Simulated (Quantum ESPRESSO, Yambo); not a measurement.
# HfS2 (1T monolayer): G0W0 with Yambo, start to end, part 2 of 2

Wanted: ground state, empty states, screening and self-energy for HfS2 (1T monolayer).

Quantum ESPRESSO 7.5 and Yambo 5.3.0; PBE and many-body steps on it, plane waves. Known limits of the many-body steps: not at the basis limit; no spin-orbit coupling.

So far. Step 3 (Bands along the symmetry lines): The gap is 1.346 eV, −0.019 eV from the run before at this level. Step 4 (Empty states on the mesh, 6×6×1 mesh, 98 bands): On this mesh the gap is 1.346 eV.

## Step 5: Conversion and set-up

This step: Yambo 5.3.0; conversion and set-up on PBE, plane waves, norm-conserving pseudopotentials.

The states are converted to the many-body program's format and the q mesh is built.

Launch:

```bash
> (cd o/x.save; p2y > p2y.log; mv SAVE ../..); yambo > setup.log
```

The log of the run:

```text
 Yambo, version 5.3.0

 [02] CORE Variables Setup
 =========================

  [02.01] Unit cells
  ==================

  Cell kind             :  HCP
  Atoms in the cell     :  Hf  S
  number of Hf atoms    :  1
  number of S  atoms    :  2

  List of atomic masses
  Mass of Hf    :  178.4900
  Mass of S     :  32.06000

  List of atomic coordinates    : [cc]
  Hf1       :   0.00000   0.00000  15.11781  order 1
  S1       : -0.28224E-09   3.9864       17.845      order 2
  S2       :   3.45235   1.99321  12.39105  order 3

  Alat factors          :   6.90469   5.97964  30.23562 [a.u.]
  Direct lattice volume :   1248.35    [a.u.]
  Direct lattice vectors:  A[ 1 ]  A[ 2 ]  A[ 3 ]
   A[ 1 ]:  1.000000 -0.000000  0.000000  [iru]
   6.904692 -0.000000  0.000000  [cc]
   A[ 2 ]: -0.500000  1.000000  0.000000  [iru]
  -3.452346  5.979638  0.000000  [cc]
   A[ 3 ]:  0.000000  0.000000  1.000000  [iru]
    0.00000   0.00000  30.23562  [cc]

  Recip. lattice volume :  0.198702 [a.u.]
  Recip. lattice vectors:  B[ 1 ]  B[ 2 ]  B[ 3 ]
   B[ 1 ]:  1.000000  0.500000  0.000000  [iku]
   0.909988  0.525382 -0.000000  [cc]
   B[ 2 ]:  0.000000  1.000000  0.000000  [iku]
   0.000000  1.050763 -0.000000  [cc]
   B[ 3 ]:  0.000000  0.000000  1.000000  [iku]
  -0.000000 -0.000000  0.207807  [cc]

  [02.02] Symmetries
  ==================

  Inversion symmetry    : yes
  Spatial inversion     : yes
  Inversion index       :   7
  K-space Time-reversal : no
  Magnetic symmetries   : no
  Group table correct   : yes
  Symmetries units      :  [cc]

   [S  1]:   1.0000       0.0000       0.0000     -0.73529E-18   1.0000       0.0000       0.0000       0.0000       1.0000
   [S  2]:   1.0000       0.0000       0.0000     -0.31602E-10  -1.0000       0.0000       0.0000       0.0000      -1.0000
   [S  3]: -0.500000  0.866025  0.000000 -0.866025 -0.500000  0.000000  0.000000  0.000000  1.000000
[...]
[S 11]:  0.500000  0.866025  0.000000  0.866025 -0.500000  0.000000  0.000000  0.000000  1.000000
   [S 12]:  0.500000 -0.866025  0.000000 -0.866025 -0.500000  0.000000  0.000000  0.000000  1.000000

  [02.03] Reciprocal space
  ========================

  nG shells         :  2923
  nG charge         :   59669
  nG WFs            :   9453
  nC WFs            :   7500
  G-vecs. in first 80 shells:  [ Number ]
     1    3    5    7    9   11   17   29   41
    53   55   67   69   81   93   95  107  113
   125  137  139  151  163  175  177  189  195
[...]
787   799   801   825   837   849   861   885
  ...
  Shell energy in first 80 shells:  [ mHa ]
[...]
4232.02      4268.78      4367.40      4404.16      4641.67      4765.40      4784.08      4820.83      4858.19
    4922.37      4968.47      4990.06      5054.83      5162.79      5246.25      5305.20      5313.94      5317.45
[...]
K/Q-points units:
  rlu = crystal or reduced units; cc = cartesian coordinates; iku = interal k-units

  K [1]          [rlu]:  0.000000  0.000000  0.000000
         WF components:   7467
  K [2]          [rlu]:  0.000000  0.166667  0.000000
         WF components:   7451
  K [3]          [rlu]:  0.000000  0.333333  0.000000
         WF components:   7434
  K [4]          [rlu]:  0.000000 -0.500000  0.000000
         WF components:   7462
  K [5]          [rlu]:  0.166667  0.166667  0.000000
         WF components:   7440
  K [6]          [rlu]:  0.166667  0.333333  0.000000
         WF components:   7462
  K [7]          [rlu]:  0.333333  0.333333  0.000000
         WF components:   7500

  [02.05] Energies & Occupations
  ==============================

  [X] === General ===
  [X] Electronic Temperature                        :  0.000000  0.000000 [eV K]
  [X] Bosonic    Temperature                        :  0.000000  0.000000 [eV K]
  [X] Finite Temperature mode                       : no
  [X] El. density                                   :  0.12974E+24 [cm-3]
  [X] Fermi Level                                   : -1.511710 [eV]

  [X] === Gaps and Widths ===
  [X] Conduction Band Min                           :  1.346207 [eV]
  [X] Valence Band Max                              :  0.000000 [eV]
  [X] Filled Bands                                  :  12
  [X] Empty Bands                                   :   13   98
  [X] Direct Gap                                    :  2.102970 [eV]
  [X] Direct Gap localized at k                     :  1
  [X] Indirect Gap                                  :  1.346207 [eV]
  [X] Indirect Gap between kpts                     :   1   4
  [X] Last valence band width                       :  1.718068 [eV]
  [X] 1st conduction band width                     :  1.458940 [eV]

  E @ K [1]:  [eV]
  -61.99857 -30.62566 -30.52247 -30.52247 -12.74824 -11.36253  -3.96367  -2.58796
[...]
occ @ K [1]
[...]
E @ K [2]:  [eV]
[...]
occ @ K [2]
[...]
E @ K [3]:  [eV]
[...]
occ @ K [3]
[...]
E @ K [4]:  [eV]
[...]
occ @ K [4]
[...]
E @ K [5]:  [eV]
[...]
occ @ K [5]
[...]
E @ K [6]:  [eV]
[...]
occ @ K [6]
[...]
E @ K [7]:  [eV]
[...]
occ @ K [7]
[...]
2.000000  2.000000  2.000000  2.000000  0.000000  0.000000  0.000000  0.000000
   0.000000  0.000000  0.000000  0.000000  0.000000  0.000000  0.000000  0.000000

 [03] Transferred momenta grid and indexing
 ==========================================

 IBZ Q-points                                      :   7
 BZ  Q-points                                      :   36

 K/Q-points units:
 rlu = crystal or reduced units; cc = cartesian coordinates; iku = interal k-units

 Q [1]          [rlu]:  0.000000  0.000000  0.000000
 Q [2]          [rlu]: -0.14151E-18  0.16667       0.0000
 Q [3]          [rlu]: -0.28301E-18  0.33333       0.0000
 Q [4]          [rlu]:  0.42452E-18 -0.50000       0.0000
 Q [5]          [rlu]:  0.166667  0.166667  0.000000
 Q [6]          [rlu]:  0.166667  0.333333  0.000000
 Q [7]          [rlu]:  0.333333  0.333333  0.000000

  [03.01] X indexes
  =================

   [03.01.01] Sigma indexes
   ========================

 [06] Game Over & Game summary
```

## Step 6: Screening and self-energy, 6×6×1 mesh, 98 bands, screening to 108.8 eV

G0W0 replaces the xc potential by the self-energy, built once from these orbitals. Only a window of levels is corrected, while the sums run over the empty bands that the input names.

This step: G0W0 on PBE, plane waves, norm-conserving pseudopotentials.

gw1.in

```
HF_and_locXC
gw0
dyson
ppa
em1d
rim_cut
rim_w
RandQpts= 3000000
RandGvec= 100 RL
CUTGeo= "slab z"
RandGvecW= 9 RL
EXXRLvcs= 50 Ry
VXCRLvcs= 200 Ry
Chimod= "HARTREE"
% BndsRnXp
 1 | 98 |
%
NGsBlkXp= 8 Ry
% LongDrXp
 1 | 1 | 0 |
%
% GbndRnge
 1 | 98 |
%
DysSolver= "n"
ExtendOut
PPAPntXp= 27.21138 eV
% QPkrange
 1 | 1 | 11 | 14 |
 4 | 4 | 11 | 14 |
%
```

Launch:

```bash
> OMP_NUM_THREADS=2 mpirun -n 4 yambo -F gw1.in -J gw1 -C gw1 > gw1.log
```

The log of the run:

```text
 Yambo, version 5.3.0

 [02] CORE Variables Setup
 =========================

  [... cell, symmetries and grids as in the set-up ...]

  [02.05] Energies & Occupations
  ==============================

  [X] === General ===
  [X] Electronic Temperature                        :  0.000000  0.000000 [eV K]
  [X] Bosonic    Temperature                        :  0.000000  0.000000 [eV K]
  [X] Finite Temperature mode                       : no
  [X] El. density                                   :  0.12974E+24 [cm-3]
  [X] Fermi Level                                   : -1.511710 [eV]

  [X] === Gaps and Widths ===
  [X] Conduction Band Min                           :  1.346207 [eV]
  [X] Valence Band Max                              :  0.000000 [eV]
  [X] Filled Bands                                  :  12
  [X] Empty Bands                                   :   13   98
  [X] Direct Gap                                    :  2.102970 [eV]
  [X] Direct Gap localized at k                     :  1
  [X] Indirect Gap                                  :  1.346207 [eV]
  [X] Indirect Gap between kpts                     :   1   4
  [X] Last valence band width                       :  1.718068 [eV]
  [X] 1st conduction band width                     :  1.458940 [eV]

 [03] Transferred momenta grid and indexing
 ==========================================

 IBZ Q-points                                      :   7
 BZ  Q-points                                      :   36

 K/Q-points units:
 rlu = crystal or reduced units; cc = cartesian coordinates; iku = interal k-units

 Q [1]          [rlu]:  0.000000  0.000000  0.000000
 Q [2]          [rlu]: -0.14151E-18  0.16667       0.0000
 Q [3]          [rlu]: -0.28301E-18  0.33333       0.0000
 Q [4]          [rlu]:  0.42452E-18 -0.50000       0.0000
 Q [5]          [rlu]:  0.166667  0.166667  0.000000
 Q [6]          [rlu]:  0.166667  0.333333  0.000000
 Q [7]          [rlu]:  0.333333  0.333333  0.000000

 [04] Coloumb potential Random Integration (RIM)
 ===============================================

 Performing RIM of v_slab

  [04.01] RIM initialization
  ==========================

  * Diagonal components only detected *

  8 x (sBL volume)        :  0.044156 [a.u.]
  sBZ random points       :  3000000
  Points outside the sBZ  :  24000829
  RL volume               :  0.198702 [a.u.]
  Integrated volume       :  0.198695 [a.u.]

  [04.02] RIM integrals
  =====================

  Gamma point sphere radius             :  0.041121 [a.u.]
  Points outside the sphere             :  2398884
  [Int_sBZ(q=0) 1/q^2]*(Vol_sBZ)^(-1/3) =:  7.558993
                                 should be <:  7.795600

  Summary of Coulomb integrals for non-metallic bands |Q|[au] RIM/Bare

  Q [1] 0.100000E-4 0.969649 * Q [2] 0.175127 1.032482
  Q [5] 0.303329 1.033839 * Q [3] 0.350254 1.028961
  Q [6] 0.463343 1.019135 * Q [4] 0.525382 1.015247
  Q [7] 0.606659 1.011640
  Non-periodic chartesian directions : none
  Optical renormalization            :  30.23562 [au]
  Polarizability dimension           : length

 [05] Coloumb potential CutOffslab
 =================================

 Cut directionsZ
 Slab Cutoff:Z
 Symmetry test passed : yes

 [06] Dipoles
 ============

  [06.01] Setup: observables and procedures
  =========================================

  [WARNING] [x,Vnl] slows the Dipoles computation. To neglect it rename the ns.kb_pp file

 [07] Dynamic Dielectric Matrix (PPA)
 ====================================

 [WR./gw1//ndb.pp]---------------------------------------------------------------
  Brillouin Zone Q/K grids (IBZ/BZ)                :    7   36    7   36
  RL vectors                                       :   9475 [WF]
  Coulomb cutoff potential                         : slab z
  Electronic Temperature                           :  0.000000 [K]
  Bosonic    Temperature                           :  0.000000 [K]
  PPA    diel. fun.  energies                      : Perdew, Burke & Ernzerhof(X)+Perdew, Burke & Ernzerhof(C)
  wavefunctions                                    : Perdew, Burke & Ernzerhof(X)+Perdew, Burke & Ernzerhof(C)
  Global Gauge                                     : length
  X matrix size                                    :   501
  X band range                                     :    1   98
  X e/h energy range                               : -1.000000 -1.000000 [eV]
  X Time ordering                                  : R
  X Hxc Kernel                                     : HARTREE
  X Drude frequency                                :  0.000000  0.000000
  X poles                                          :  100.0000 [o/o]
  RL vectors in the sum                            :   9475
  [r,Vnl] included                                 : yes
  Field direction                                  :  0.707107E-5  0.707107E-5   0.00000
  BZ energy Double Grid                            : no
  BZ energy DbGd points                            : 0
  BZ Q point size factor                           : -1.000000
  X Optical Averaged directions                    : none

 [08] Local Exchange-Correlation + Non-Local Fock
 ================================================

 [VXC] Plane waves :   59669
 [EXS] Plane waves :   7491

 QP @ state[ 1 ] K range:  1  1
 QP @ state[ 1 ] b range:  11  14
 QP @ state[ 2 ] K range:   4   4
 QP @ state[ 2 ] b range:  11  14

 [xc] Functional : Perdew, Burke & Ernzerhof(X)+Perdew, Burke & Ernzerhof(C)
 [xc] LIBXC used to calculate xc functional
  PP Number of Atomic Species                      :  2
  NLCC RL compoments                               :   59669
  PP Number of Atomic Species                      :  2
  NLCC RL compoments                               :   59669

 [xc] E_xc :  -10.51335 [Ha]
      E_xc :  -21.02670 [Ry]

  Local XC kind (lXC) : Perdew, Burke & Ernzerhof(X)+Perdew, Burke & Ernzerhof(C)
  Non-Local XC kind (nlXC) : Hartree-Fock

  Corrections @ K [1] :  [eV]
 <11|nlXC|11> = -16.01754  0.18025E-17 <11|lXC|11> = -13.58852 -0.94408E-16
 <12|nlXC|12> = -16.01755  0.21348E-17 <12|lXC|12> = -13.58853 -0.94408E-16
 <13|nlXC|13> = -7.916891  0.50666E-17 <13|lXC|13> = -13.30464  0.18882E-15
 <14|nlXC|14> = -7.916885  0.22069E-17 <14|lXC|14> = -13.30464  0.18882E-15

  Corrections @ K [4] :  [eV]
 <11|nlXC|11> = -15.80817  0.11599E-16 <11|lXC|11> = -12.60520 -0.52751E-30
 <12|nlXC|12> = -16.18649 -0.25545E-17 <12|lXC|12> = -13.17701  0.14161E-15
 <13|nlXC|13> = -7.892176  0.24771E-18 <13|lXC|13> = -12.36420 -0.94408E-16
 <14|nlXC|14> = -7.924338 -0.38667E-18 <14|lXC|14> = -14.58429  0.47204E-16

 [09] Dyson equation: Newton solver
 ==================================

  [09.01] RIM-W interpolation
  ===========================

  [WARNING] RIM-W works only for 2D semiconductors with slab cutoff
  Found compatible q grid: 2D
  q_min[ 1 ]:  0.16667      0.38424E-11   0.0000     [rlu]
   0.166667  0.083333  0.000000 [iku]
  q_min[ 2 ]:  0.60819E-11  0.16667       0.0000     [rlu]
   0.60819E-11  0.16667       0.0000     [iku]
  G-vectors :   9
  G-vectors loaded:   63
  Number of interpolated frequencies:  2

  Evaluating coefficients q = 0
  Evaluating coefficients q = 0

  [09.02] RIM-W integrals
  =======================

  8 x (sBL volume)        :  0.044156 [a.u.]
  sBZ random points       :  3000000
  Points outside the sBZ  :  24000829
  RL volume               :  0.198702 [a.u.]
  Integrated volume       :  0.198695 [a.u.]

  [09.03] RIM integrals
  =====================

  Comparison between head Wc = W - v averages: < Wc > [au] RIM-W/RIM

   < -Wc [Q = 1] > 0.315534E-1 0.364994E-4 * < -Wc [Q = 2] > 0.004662 0.004476
   < -Wc [Q = 3] > 0.839646E-3 0.822868E-3 * < -Wc [Q = 4] > 0.288122E-3 0.285170E-3
   < -Wc [Q = 5] > 0.001222 0.001192 * < -Wc [Q = 6] > 0.404535E-3 0.399847E-3
   < -Wc [Q = 7] > 0.195223E-3 0.193889E-3

  Comparison between head Wc = W - v averages: < Wc > [au] RIM-W/RIM

   < -Wc [G = 1,G`=0] > 0.315534E-1 0.364994E-4 * < -Wc [G = 2,G`=0] >-0.002124 0.000000
   < -Wc [G = 3,G`=0] >-0.002123 0.000000 * < -Wc [G = 4,G`=0] > 0.511492E-4  0.00000
   < -Wc [G = 5,G`=0] > 0.511290E-4  0.00000 * < -Wc [G = 6,G`=0] > 0.113459E-3  0.00000
   < -Wc [G = 7,G`=0] > 0.113495E-3  0.00000 * < -Wc [G = 8,G`=0] >-0.329737E-4  0.00000
   < -Wc [G = 9,G`=0] >-0.329800E-4  0.00000

 [10] G0W0 (W PPA)
 =================

 [  GW  ] Bands range     :    1   98
 [GW/PPA] G damping       :  0.100000 [eV]

 QP @ state[ 1 ] K range:  1  1
 QP @ state[ 1 ] b range:  11  14
 QP @ state[ 2 ] K range:   4   4
 QP @ state[ 2 ] b range:  11  14

  Sc/G bands                                       :    1   98
  Sc/G damping                                     :  0.100000 ev
  Sc bands terminator                              : no
  Sx RL components                                 :   7491

  QP @ state[ 1 ] K range                          :  1  1
  QP @ state[ 1 ] b range                          :  11  14
  QP @ state[ 2 ] K range                          :   4   4
  QP @ state[ 2 ] b range                          :  11  14
  GF energies kind                                 : Perdew, Burke & Ernzerhof(X)+Perdew, Burke & Ernzerhof(C)
  GF WF`s kind                                     : Perdew, Burke & Ernzerhof(X)+Perdew, Burke & Ernzerhof(C)
  Xs energies kind                                 : Perdew, Burke & Ernzerhof(X)+Perdew, Burke & Ernzerhof(C)
  Xs WF`s kind                                     : Perdew, Burke & Ernzerhof(X)+Perdew, Burke & Ernzerhof(C)

 [14] Game Over & Game summary
```

Numbers from this step:

```yaml
g0w0_gap_on_the_points_computed: 2.996 eV
starting_gap_on_the_mesh: 1.346 eV
k_of_the_valence_top: 0, 0, 0
k_of_the_conduction_bottom: 0, -0.5, 0
least_direct_g0w0_gap_on_the_computed_points: 4.009 eV
z_at_the_valence_top: 0.7593
z_at_the_conduction_bottom: 0.7746
```

The gap on the mesh goes from 1.35 eV to 3.00 eV, a correction of +1.65 eV.

Limits: finite bands, cutoff and mesh; no spin-orbit coupling. v1 is the top filled band, c1 the lowest empty one. The levels before and after the correction (eV, zero at the valence-band top of each column):

```
           conduction bottom  valence top
Kohn-Sham               1.35         0.00
     G0W0               3.00         0.00
```

```
                   level  energy (eV)
Kohn-Sham        Γ v2-v1        0.000
Kohn-Sham        Γ c1-c2        2.103
Kohn-Sham  (0 -0.5 0) v2       -1.228
Kohn-Sham  (0 -0.5 0) v1       -1.046
Kohn-Sham  (0 -0.5 0) c1        1.346
Kohn-Sham  (0 -0.5 0) c2        4.109
     G0W0        Γ v2-v1        0.000
     G0W0        Γ c1-c2        4.009
     G0W0  (0 -0.5 0) v2       -1.419
     G0W0  (0 -0.5 0) v1       -1.165
     G0W0  (0 -0.5 0) c1        2.996
     G0W0  (0 -0.5 0) c2        6.287
```

## Step 7: Where the time went

Times are wall times on the hardware named with each run, good to a factor of about two.

```
                          step     time  memory (GiB)
                  ground state    7.8 s          0.66
bands along the symmetry lines    4.9 s          0.54
      empty states on the mesh    9.5 s          0.64
```

## Step 8: What came out

- PBE gap: 1.35 eV, indirect
- G0W0 gap on the mesh: 3.00 eV
- GW settings: 6×6×1 mesh, 98 bands, screening to 108.8 eV, Godby-Needs plasmon pole
- known limits: not at the basis limit; no spin-orbit coupling

G0W0 moves the gap on the mesh from 1.35 eV to 3.00 eV (+1.65 eV), with Z of 0.76 and 0.77 at the edges. Only 2 of the mesh's irreducible points were corrected, so a valley elsewhere could overtake. The dearest step here is «screening and self-energy». Bands and cutoff are finite, so the gap is not at the basis limit. The miss can reach some tenths of an eV and take either sign; the mesh is an error of its own. In the G0W0 run levels were corrected at 2 k points alone, so a gap called «on the mesh» is the least over those, and an edge elsewhere would be missed. The many-body steps are scalar-relativistic: spin-orbit coupling is not in them.

[Paths, hosts, dates, memory and timing lines, banners, echoed tables and standing remarks are left out of the program output.]

[Logs are printed without paths, hosts, clocks, repeated set-up lines and the standing remarks that a program may print on its own settings, such as how far it seeks lower states.]

[Runs of the session that timed out or met a known fault of the program may be left out.]

[Hosts, paths, dates, database ids (printed as entryN), source tags and the programs' standing remarks are cut or masked in the printed files.]
